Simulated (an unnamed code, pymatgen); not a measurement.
**ZrPbCl₆: calculated diffraction lines**

Space group Fm-3m (no. 225), a = 10.7638 Å.

```csv
site,atom,x,y,z
4b,Pb,1/2,0,0
4a,Zr,0,0,0
24e,Cl,0,0,0.7697
```

The structure is made up (other elements in a known structure type) and was relaxed with DFT (PBE) in that symmetry; it need not be stable.

Predict the lines for neutrons of λ = 1.225 Å, 0° to 60° (lines of intensity 0.5 or more), with isotropic B of 0.92 Å² (Pb), 0.93 Å² (Zr) and 1.19 Å² (Cl).

| 2θ (°) | d (Å) | I | hkl |
| --- | --- | --- | --- |
| 11.312 | 6.2145 | 3.2 | 111 |
| 13.070 | 5.3819 | 100.0 | 200 |
| 21.757 | 3.2454 | 2.2 | 311 |
| 22.737 | 3.1072 | 49.8 | 222 |
| 26.313 | 2.6910 | 93.8 | 400 |
| 28.723 | 2.4694 | 11.6 | 331 |
| 29.486 | 2.4069 | 67.0 | 420 |
| 32.374 | 2.1972 | 0.6 | 422 |
| 34.397 | 2.0715 | 15.1 | 511, 333 |
| 37.555 | 1.9028 | 83.6 | 440 |
| 39.345 | 1.8194 | 1.1 | 531 |
| 39.927 | 1.7940 | 43.7 | 442, 600 |
| 43.819 | 1.6415 | 0.6 | 533 |
| 44.352 | 1.6227 | 28.2 | 622 |
| 46.437 | 1.5536 | 33.1 | 444 |
| 47.954 | 1.5072 | 13.1 | 551, 711 |
| 48.452 | 1.4927 | 30.1 | 640 |
| 51.836 | 1.4013 | 18.8 | 731, 553 |
| 54.159 | 1.3455 | 16.9 | 800 |
| 55.521 | 1.3150 | 14.0 | 733 |
| 55.970 | 1.3053 | 31.1 | 644, 820 |
| 57.742 | 1.2685 | 1.6 | 822, 660 |
| 59.050 | 1.2429 | 4.4 | 555, 751 |
| 59.481 | 1.2347 | 10.9 | 662 |

The strongest lines are 200 at 13.07°, 400 at 26.31° and 440 at 37.55°. Calculated with pymatgen: kinematic powder neutron diffraction, constant wavelength, bound coherent scattering lengths of natural elements, Lorentz factor 1/(sin² θ cos θ), nuclear scattering alone.

Intensity goes as |F|² × multiplicity × Lorentz factor, with F = Σ b exp(−B s²) × Σ exp 2πi(hx + ky + lz) over the elements, s = sin θ/λ (b in fm):

| hkl | s (Å⁻¹) | Pb: b·T × phase sum | Zr: b·T × phase sum | Cl: b·T × phase sum | abs F | m | L | I |
| --- | --- | --- | --- | --- | --- | --- | --- | --- |
| 200 | 0.093 | 9.33 × (4.00) | 7.10 × (4.00) | 9.48 × (8.24) | 143.9 | 6 | 77.7 | 100.0 |
| 640 | 0.335 | 8.48 × (4.00) | 6.45 × (4.00) | 8.38 × (9.15) | 136.4 | 24 | 6.5 | 30.1 |
| 111 | 0.080 | 9.35 × (-4.00) | 7.12 × (4.00) | 9.50 × (2.97) | 19.3 | 8 | 103.5 | 3.2 |

For 200, |F| is 49 % of what all atoms in phase would give; for 111 it is 7 %.

Run times and hardware (ZrPbCl6), all on 4 threads of Arm Neoverse V1, shared host:

| program | run | level | atoms | k-mesh | cutoff | wall time |
| --- | --- | --- | --- | --- | --- | --- |
| pymatgen | neutron powder pattern | – | – | – | – | 1.6 s |
| unnamed code | cell relaxation | PBE | 8 | 5×5×5 | 420 eV | 12 s |

[Logs are printed without paths, hosts, clocks, repeated set-up lines and the standing remarks that a program may print on its own settings, such as how far it seeks lower states.]

[A formula made up here can match a known compound.]
